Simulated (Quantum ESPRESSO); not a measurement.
# 2H-WTe2, 1 layer, rectangular cell, stepped through strain along the first axis, part 4 of 7

Wanted: a table for 2H-WTe2, 1 layer, rectangular cell against strain along the first axis, and what can be fitted to it.

Quantum ESPRESSO 7.5; plane-wave DFT, PBE, GBRV ultrasoft pseudopotentials.

So far. Step 2 (Variable-cell relaxation of the reference):  The last row is no step: it is a fresh SCF in the final cell with a new plane-wave basis, -1 meV from the row before. Step 3 (Relaxation with pw.x, -4 %): The relaxation lowers the energy by 5 meV an atom.

## Step 6: Band structure, -4 %

Bands along a path place the edges.

The input, m0.bands.in:

```
&control
  prefix = 'm0.bands'
  outdir = './out'
  pseudo_dir = './pseudo'
  calculation = 'bands'
/
&system
  ibrav = 0
  nat = 6
  ntyp = 2
  ecutwfc = 40
  ecutrho = 200
  occupations = 'smearing'
  smearing = 'fd'
  degauss = 0.002
  nbnd = 32
/
&electrons
  conv_thr = 1e-07
  mixing_beta = 0.4
  electron_maxstep = 120
  mixing_mode = 'plain'
/
ATOMIC_SPECIES
  Te  127.6000  te_pbe_v1.uspp.F.UPF
  W   183.8400  w_pbe_v1.2.uspp.F.UPF
CELL_PARAMETERS angstrom
  3.42451935552000 0.00000000000000 0.00000000000000
  0.00000000000000 6.17897495900000 0.00000000000000
  0.00000000000000 0.00000000000000 18.98363184400000
ATOMIC_POSITIONS crystal
  Te  0.999999999900 0.332210813900 0.402637918100
  Te  0.500000000000 0.832210806100 0.402637948700
  W   0.000000000000 0.002245173000 0.500000000000
  W   0.500000000000 0.502244920100 0.500000000000
  Te  0.999999999900 0.332210813900 0.597362081900
  Te  0.500000000000 0.832210806100 0.597362051300
K_POINTS crystal_b
5
  0.0000000000 0.0000000000 0.0000000000 12
  0.5000000000 0.0000000000 0.0000000000 12
  0.5000000000 0.5000000000 0.0000000000 12
  0.0000000000 0.5000000000 0.0000000000 12
  0.0000000000 0.0000000000 0.0000000000 1
```

The run is started by

```
> cp -r out/m0.scf.save out/m0.bands.save
> cp out/m0.scf.xml out/m0.bands.xml
> OMP_NUM_THREADS=1 mpirun -n 4 pw.x -nk 4 -in m0.bands.in > m0.bands.out
```

The log of the run:

```text
[banner, memory and clock lines left out]
Program PWSCF v.7.5 starts

          URL

     Atomic positions and unit cell read from directory:
     ./out/m0.bands.save/

     Found identity + ( -0.5000  0.5000  0.0000) symmetry
     This is a supercell, fractional translations are disabled
     Message from routine setup:
     using ibrav=0 with symmetry is DISCOURAGED, use correct ibrav instead

     G-vector sticks info

     bravais-lattice index     =            0
     lattice parameter (alat)  =       6.4714  a.u.
     unit-cell volume          =    2710.7656 (a.u.)^3
     number of atoms/cell      =            6
     number of atomic types    =            2
     number of electrons       =        52.00
     number of Kohn-Sham states=           32
     kinetic-energy cutoff     =      40.0000  Ry
     charge density cutoff     =     200.0000  Ry
     Exchange-correlation= SLA  PW   PBE  PBE
                           (   1   4   3   4   0   0   0)

     celldm(1)=   6.471404  celldm(2)=   0.000000  celldm(3)=   0.000000
     celldm(4)=   0.000000  celldm(5)=   0.000000  celldm(6)=   0.000000

     crystal axes: (cart. coord. in units of alat)
               a(1) = (   1.000000   0.000000   0.000000 )
               a(2) = (   0.000000   1.804333   0.000000 )
               a(3) = (   0.000000   0.000000   5.543444 )

     reciprocal axes: (cart. coord. in units 2 pi/alat)
               b(1) = (  1.000000  0.000000  0.000000 )
               b(2) = (  0.000000  0.554221  0.000000 )
               b(3) = (  0.000000  0.000000  0.180393 )

     PseudoPot. # 1 for Te read from file:
     ./pseudo/te_pbe_v1.uspp.F.UPF
     Pseudo is Ultrasoft + core correction, Zval =  6.0
     Generated by new atomic code, or converted to UPF format
     Using radial grid of  891 points,  5 beta functions with:
                l(1) =   0
                l(2) =   0
                l(3) =   1
                l(4) =   1
                l(5) =   2
     Q(r) pseudized with  6 coefficients,  rinner =    1.800   1.800   1.800
                                                       1.800   1.800

     PseudoPot. # 2 for W  read from file:
     ./pseudo/w_pbe_v1.2.uspp.F.UPF
     Pseudo is Ultrasoft + core correction, Zval = 14.0
     Generated by new atomic code, or converted to UPF format
     Using radial grid of  923 points,  8 beta functions with:
                l(1) =   0
                l(2) =   0
                l(3) =   0
                l(4) =   1
                l(5) =   1
                l(6) =   2
                l(7) =   2
                l(8) =   3
     Q(r) pseudized with  6 coefficients,  rinner =    1.350   1.350   1.350
                                                       1.350   1.350   1.350
                                                       1.350

     atomic species   valence    mass     pseudopotential
     Te                6.00   127.60000     Te( 1.00)
     W                14.00   183.84000     W ( 1.00)

      4 Sym. Ops. (no inversion) found

   Cartesian axes

     site n.     atom                  positions (alat units)
         1        Te     tau(   1) = (   1.0000000   0.5994191   2.2320008  )
         2        Te     tau(   2) = (   0.5000000   1.5015858   2.2320010  )
         3        W      tau(   3) = (   0.0000000   0.0040510   2.7717221  )
         4        W      tau(   4) = (   0.5000000   0.9062173   2.7717221  )
         5        Te     tau(   5) = (   1.0000000   0.5994191   3.3114433  )
         6        Te     tau(   6) = (   0.5000000   1.5015858   3.3114432  )

     number of k points=    49  Fermi-Dirac smearing, width (Ry)=  0.0020
                       cart. coord. in units 2pi/alat
        k(    1) = (   0.0000000   0.0000000   0.0000000), wk =   0.0408163
        k(    2) = (   0.0416667   0.0000000   0.0000000), wk =   0.0408163
        k(    3) = (   0.0833333   0.0000000   0.0000000), wk =   0.0408163
        k(    4) = (   0.1250000   0.0000000   0.0000000), wk =   0.0408163
        k(    5) = (   0.1666667   0.0000000   0.0000000), wk =   0.0408163
        k(    6) = (   0.2083333   0.0000000   0.0000000), wk =   0.0408163
        k(    7) = (   0.2500000   0.0000000   0.0000000), wk =   0.0408163
        k(    8) = (   0.2916667   0.0000000   0.0000000), wk =   0.0408163
        k(    9) = (   0.3333333   0.0000000   0.0000000), wk =   0.0408163
        k(   10) = (   0.3750000   0.0000000   0.0000000), wk =   0.0408163
        k(   11) = (   0.4166667   0.0000000   0.0000000), wk =   0.0408163
        k(   12) = (   0.4583333   0.0000000   0.0000000), wk =   0.0408163
        k(   13) = (   0.5000000   0.0000000   0.0000000), wk =   0.0408163
        k(   14) = (   0.5000000   0.0230926   0.0000000), wk =   0.0408163
        k(   15) = (   0.5000000   0.0461851   0.0000000), wk =   0.0408163
        k(   16) = (   0.5000000   0.0692777   0.0000000), wk =   0.0408163
        k(   17) = (   0.5000000   0.0923702   0.0000000), wk =   0.0408163
        k(   18) = (   0.5000000   0.1154628   0.0000000), wk =   0.0408163
        k(   19) = (   0.5000000   0.1385553   0.0000000), wk =   0.0408163
        k(   20) = (   0.5000000   0.1616479   0.0000000), wk =   0.0408163
        k(   21) = (   0.5000000   0.1847404   0.0000000), wk =   0.0408163
        k(   22) = (   0.5000000   0.2078330   0.0000000), wk =   0.0408163
        k(   23) = (   0.5000000   0.2309255   0.0000000), wk =   0.0408163
        k(   24) = (   0.5000000   0.2540181   0.0000000), wk =   0.0408163
        k(   25) = (   0.5000000   0.2771106   0.0000000), wk =   0.0408163
        k(   26) = (   0.4583333   0.2771106   0.0000000), wk =   0.0408163
        k(   27) = (   0.4166667   0.2771106   0.0000000), wk =   0.0408163
        k(   28) = (   0.3750000   0.2771106   0.0000000), wk =   0.0408163
        k(   29) = (   0.3333333   0.2771106   0.0000000), wk =   0.0408163
        k(   30) = (   0.2916667   0.2771106   0.0000000), wk =   0.0408163
        k(   31) = (   0.2500000   0.2771106   0.0000000), wk =   0.0408163
        k(   32) = (   0.2083333   0.2771106   0.0000000), wk =   0.0408163
        k(   33) = (   0.1666667   0.2771106   0.0000000), wk =   0.0408163
        k(   34) = (   0.1250000   0.2771106   0.0000000), wk =   0.0408163
        k(   35) = (   0.0833333   0.2771106   0.0000000), wk =   0.0408163
        k(   36) = (   0.0416667   0.2771106   0.0000000), wk =   0.0408163
        k(   37) = (   0.0000000   0.2771106   0.0000000), wk =   0.0408163
        k(   38) = (   0.0000000   0.2540181   0.0000000), wk =   0.0408163
        k(   39) = (   0.0000000   0.2309255   0.0000000), wk =   0.0408163
        k(   40) = (   0.0000000   0.2078330   0.0000000), wk =   0.0408163
[...]
0.5467   0.5467   2.8715   2.8715   2.9469   2.9469   4.2488   4.2488

          k = 0.3750 0.2771 0.0000 ( 11564 PWs)   bands (ev):

   -72.9532 -72.9532 -37.1959 -37.1959 -37.1703 -37.1703 -37.1330 -37.1330
   -10.1165 -10.1165  -9.7105  -9.7104  -4.5121  -4.5121  -3.5793  -3.5793
    -2.7160  -2.7160  -1.5251  -1.5251  -0.8430  -0.8430  -0.4811  -0.4811
     0.5635   0.5636   2.7615   2.7615   2.8982   2.8982   4.0765   4.0765

          k = 0.3333 0.2771 0.0000 ( 11600 PWs)   bands (ev):

   -72.9535 -72.9535 -37.1916 -37.1916 -37.1717 -37.1717 -37.1287 -37.1286
   -10.3035 -10.3035  -9.8296  -9.8296  -4.1801  -4.1801  -3.3054  -3.3054
    -2.8020  -2.8020  -1.5836  -1.5836  -0.7438  -0.7438  -0.6971  -0.6970
     0.5673   0.5673   2.5875   2.5875   2.9121   2.9121   3.8389   3.8389

          k = 0.2917 0.2771 0.0000 ( 11616 PWs)   bands (ev):

   -72.9539 -72.9539 -37.1876 -37.1876 -37.1733 -37.1733 -37.1222 -37.1222
   -10.5003 -10.5003  -9.9588  -9.9588  -3.8353  -3.8353  -2.9925  -2.9925
    -2.9112  -2.9112  -1.6655  -1.6655  -0.8524  -0.8524  -0.5980  -0.5980
     0.5677   0.5677   2.4312   2.4312   2.9260   2.9260   3.6059   3.6059

          k = 0.2500 0.2771 0.0000 ( 11612 PWs)   bands (ev):

   -72.9542 -72.9542 -37.1845 -37.1845 -37.1751 -37.1750 -37.1138 -37.1138
   -10.6923 -10.6923 -10.0879 -10.0879  -3.5444  -3.5444  -3.0139  -3.0139
    -2.6674  -2.6674  -1.7458  -1.7458  -0.9163  -0.9163  -0.4286  -0.4286
     0.5655   0.5655   2.3208   2.3208   2.9354   2.9354   3.4127   3.4127

          k = 0.2083 0.2771 0.0000 ( 11604 PWs)   bands (ev):

   -72.9546 -72.9546 -37.1824 -37.1824 -37.1768 -37.1768 -37.1044 -37.1044
   -10.8685 -10.8685 -10.2086 -10.2085  -3.4367  -3.4367  -3.0097  -3.0097
    -2.3793  -2.3793  -1.7769  -1.7769  -0.8710  -0.8710  -0.2676  -0.2676
     0.5528   0.5528   2.2771   2.2772   2.9480   2.9480   3.2837   3.2837

          k = 0.1667 0.2771 0.0000 ( 11604 PWs)   bands (ev):

   -72.9549 -72.9549 -37.1812 -37.1812 -37.1784 -37.1784 -37.0949 -37.0949
   -11.0212 -11.0211 -10.3145 -10.3145  -3.5186  -3.5186  -2.8993  -2.8993
    -2.2324  -2.2324  -1.6583  -1.6583  -0.7242  -0.7242  -0.1521  -0.1521
     0.5200   0.5200   2.3019   2.3019   2.9856   2.9856   3.2355   3.2355

          k = 0.1250 0.2771 0.0000 ( 11590 PWs)   bands (ev):

   -72.9552 -72.9552 -37.1807 -37.1807 -37.1797 -37.1797 -37.0862 -37.0861
   -11.1448 -11.1447 -10.4012 -10.4012  -3.6372  -3.6372  -2.8129  -2.8129
    -2.2283  -2.2282  -1.3924  -1.3924  -0.5152  -0.5152  -0.1138  -0.1138
     0.4637   0.4637   2.3623   2.3623   3.0848   3.0848   3.2664   3.2664

          k = 0.0833 0.2771 0.0000 ( 11602 PWs)   bands (ev):

   -72.9554 -72.9554 -37.1808 -37.1808 -37.1804 -37.1804 -37.0794 -37.0794
   -11.2355 -11.2355 -10.4652 -10.4652  -3.7377  -3.7377  -2.7674  -2.7674
    -2.2605  -2.2605  -1.0916  -1.0916  -0.2961  -0.2961  -0.1660  -0.1660
     0.3874   0.3874   2.4101   2.4102   3.2644   3.2644   3.3444   3.3444

          k = 0.0417 0.2771 0.0000 ( 11600 PWs)   bands (ev):

   -72.9555 -72.9555 -37.1815 -37.1815 -37.1804 -37.1804 -37.0749 -37.0749
   -11.2909 -11.2909 -10.5044 -10.5044  -3.8028  -3.8028  -2.7478  -2.7478
    -2.2873  -2.2873  -0.8090  -0.8090  -0.2974  -0.2974  -0.1118  -0.1118
     0.3009   0.3009   2.4307   2.4307   3.4179   3.4179   3.4635   3.4635

          k = 0.0000 0.2771 0.0000 ( 11600 PWs)   bands (ev):

   -72.9556 -72.9556 -37.1818 -37.1818 -37.1803 -37.1803 -37.0734 -37.0734
   -11.3095 -11.3095 -10.5176 -10.5176  -3.8251  -3.8251  -2.7425  -2.7425
    -2.2971  -2.2971  -0.6300  -0.6300  -0.4264  -0.4264  -0.0245  -0.0245
     0.2480   0.2480   2.4353   2.4354   3.4468   3.4468   3.5549   3.5549

          k = 0.0000 0.2540 0.0000 ( 11582 PWs)   bands (ev):

   -72.9558 -72.9554 -37.1869 -37.1831 -37.1804 -37.1735 -37.0747 -37.0719
   -11.4358 -11.1768 -10.5982 -10.4337  -3.9447  -3.7226  -2.9711  -2.4988
    -2.4804  -2.1254  -0.7184  -0.5320  -0.5165  -0.3326  -0.0987   0.0509
     0.1539   0.3438   2.4321   2.4673   3.3897   3.4516   3.5234   3.6659

          k = 0.0000 0.2309 0.0000 ( 11614 PWs)   bands (ev):

   -72.9560 -72.9551 -37.1937 -37.1845 -37.1794 -37.1668 -37.0762 -37.0707
   -11.5544 -11.0393 -10.6745 -10.3477  -4.0668  -3.6796  -3.1414  -2.6711
    -2.2555  -1.9684  -0.7957  -0.6018  -0.4273  -0.2366  -0.1660   0.0629
     0.1217   0.4392   2.4522   2.5322   3.3564   3.3571   3.6150   3.7829

          k = 0.0000 0.2078 0.0000 ( 11608 PWs)   bands (ev):

   -72.9563 -72.9549 -37.2000 -37.1857 -37.1779 -37.1605 -37.0775 -37.0695
   -11.6643 -10.8987 -10.7456 -10.2608  -4.1851  -3.7682  -3.1807  -2.8640
    -2.0199  -1.8278  -0.8618  -0.6813  -0.3210  -0.2209  -0.1396  -0.0235
     0.1832   0.5326   2.4909   2.6328   3.2726   3.3509   3.7176   3.9040

          k = 0.0000 0.1847 0.0000 ( 11608 PWs)   bands (ev):

   -72.9565 -72.9547 -37.2062 -37.1867 -37.1768 -37.1543 -37.0789 -37.0681
   -11.7646 -10.8108 -10.7573 -10.1749  -4.2962  -3.9584  -3.1186  -3.0542
    -1.7969  -1.7039  -0.9174  -0.7543  -0.2594  -0.2189  -0.1039  -0.0433
     0.2327   0.6218   2.5437   2.7694   3.1988   3.3763   3.8266   4.0270

          k = 0.0000 0.1616 0.0000 ( 11604 PWs)   bands (ev):

   -72.9566 -72.9545 -37.2119 -37.1878 -37.1757 -37.1485 -37.0802 -37.0668
   -11.8546 -10.8695 -10.6179 -10.0915  -4.3977  -4.1767  -3.2363  -3.0277
    -1.5958  -1.5902  -0.9635  -0.8202  -0.2789  -0.1772  -0.1271   0.0500
     0.2693   0.7050   2.6068   2.9390   3.1361   3.4336   3.9380   4.1490

          k = 0.0000 0.1386 0.0000 ( 11620 PWs)   bands (ev):

   -72.9568 -72.9544 -37.2173 -37.1887 -37.1749 -37.1432 -37.0814 -37.0657
   -11.9337 -10.9214 -10.4836 -10.0128  -4.4881  -4.3925  -3.4058  -2.9370
    -1.5027  -1.4028  -1.0012  -0.8782  -0.2786  -0.2426  -0.0501   0.1384
     0.2941   0.7803   2.6772   3.0843   3.1356   3.5205   4.0473   4.2668

          k = 0.0000 0.1155 0.0000 ( 11629 PWs)   bands (ev):

   -72.9570 -72.9542 -37.2219 -37.1896 -37.1739 -37.1388 -37.0825 -37.0647
   -12.0014 -10.9658 -10.3583  -9.9408  -4.5929  -4.5662  -3.5579  -2.8566
    -1.4235  -1.2380  -1.0313  -0.9281  -0.2992  -0.2604   0.0099   0.2192
     0.3093   0.8462   2.7527   3.0432   3.3508   3.6310   4.1502   4.3768

          k = 0.0000 0.0924 0.0000 ( 11633 PWs)   bands (ev):

   -72.9571 -72.9541 -37.2258 -37.1903 -37.1731 -37.1349 -37.0833 -37.0639
   -12.0574 -11.0026 -10.2462  -9.8778  -4.7694  -4.6312  -3.6887  -2.7906
    -1.3580  -1.0982  -1.0547  -0.9694  -0.3464  -0.2287   0.0531   0.2902
     0.3175   0.9014   2.8314   3.0120   3.5743   3.7549   4.2421   4.4751

          k = 0.0000 0.0693 0.0000 ( 11645 PWs)   bands (ev):

   -72.9572 -72.9540 -37.2289 -37.1910 -37.1725 -37.1319 -37.0840 -37.0632
   -12.1012 -11.0314 -10.1521  -9.8259  -4.9152  -4.6823  -3.7947  -2.7402
    -1.3061  -1.0723  -1.0018  -0.9863  -0.3836  -0.1904   0.0817   0.3211
     0.3487   0.9449   2.9112   2.9895   3.7928   3.8782   4.2504   4.3187

          k = 0.0000 0.0462 0.0000 ( 11629 PWs)   bands (ev):

   -72.9573 -72.9539 -37.2311 -37.1913 -37.1721 -37.1295 -37.0844 -37.0627
   -12.1326 -11.0522 -10.0807  -9.7873  -5.0245  -4.7192  -3.8727  -2.7053
    -1.2683  -1.0844  -1.0251  -0.9044  -0.4104  -0.1541   0.0991   0.3223
     0.3925   0.9763   2.9748   2.9873   3.9845   3.9891   4.0468   4.3763

          k = 0.0000 0.0231 0.0000 ( 11641 PWs)   bands (ev):

   -72.9573 -72.9539 -37.2324 -37.1917 -37.1717 -37.1283 -37.0847 -37.0625
   -12.1516 -11.0647 -10.0359  -9.7634  -5.0922  -4.7414  -3.9204  -2.6848
    -1.2453  -1.0915  -1.0391  -0.8545  -0.4266  -0.1282   0.1079   0.3224
     0.4195   0.9952   2.9664   3.0483   3.9059   4.0568   4.1367   4.3787

          k = 0.0000 0.0000 0.0000 ( 11651 PWs)   bands (ev):

   -72.9573 -72.9539 -37.2330 -37.1918 -37.1717 -37.1279 -37.0848 -37.0624
   -12.1579 -11.0688 -10.0206  -9.7553  -5.1151  -4.7488  -3.9365  -2.6781
    -1.2376  -1.0939  -1.0438  -0.8377  -0.4321  -0.1188   0.1105   0.3223
     0.4286   1.0015   2.9637   3.0731   3.8537   4.0826   4.1952   4.3714

     XML data file, pseudopotentials, collected wavefunctions

                                        0.00s GPU  (     678 calls)
```

It took 53 s on 4 MPI ranks of Intel Xeon 6975P-C (Granite Rapids), shared host; peak memory 0.84 GiB; 3.5 min of CPU time.

Numbers from this step:

| Item | Value |
| --- | --- |
| valence top, on the run's zero | 1.059 eV |
| gap by band count | 1.109 eV |

Band numbers count within the set of bands kept for display. Electronic bands along the path, in eV, zero at the highest filled level of the SCF mesh; v1 is the highest filled band, c1 the lowest empty one:

| point | v4 | v3 | v2 | v1 | c1 | c2 | c3 | c4 |
| --- | --- | --- | --- | --- | --- | --- | --- | --- |
| Γ | -0.89 | -0.68 | -0.57 | 0.00 | 1.96 | 2.07 | 2.85 | 3.08 |
| halfway | -1.34 | -0.90 | -0.73 | -0.07 | 1.46 | 1.63 | 2.05 | 2.07 |
| X | -1.66 | -1.66 | -0.44 | -0.44 | 1.58 | 1.58 | 2.11 | 2.11 |
| halfway | -1.79 | -1.79 | -0.42 | -0.42 | 1.71 | 1.71 | 2.41 | 2.41 |
| S | -0.95 | -0.95 | -0.52 | -0.52 | 1.88 | 1.88 | 2.13 | 2.13 |
| halfway | -1.43 | -1.43 | -0.44 | -0.44 | 1.32 | 1.32 | 1.93 | 1.93 |
| Y | -1.03 | -1.03 | -0.75 | -0.75 | 1.43 | 1.43 | 2.45 | 2.45 |
| halfway | -1.05 | -0.86 | -0.71 | -0.22 | 1.68 | 2.08 | 2.13 | 2.52 |
| Γ | -0.89 | -0.68 | -0.57 | 0.00 | 1.96 | 2.07 | 2.85 | 3.08 |

Along this path the valence top lies between Γ and X and the conduction bottom between Γ and X.

(Continued in part 5 of 7.)

[Logs are printed without paths, hosts, clocks, repeated set-up lines and the standing remarks that a program may print on its own settings, such as how far it seeks lower states.]

[Hosts, paths, dates, database ids (printed as entryN), source tags and the programs' standing remarks are cut or masked in the printed files.]

[Maps of the electrostatic potential energy from the unnamed code leave out the sawtooth potential of an applied field or a dipole correction, so their vacuum need not be flat; planar profiles and work functions include it.]
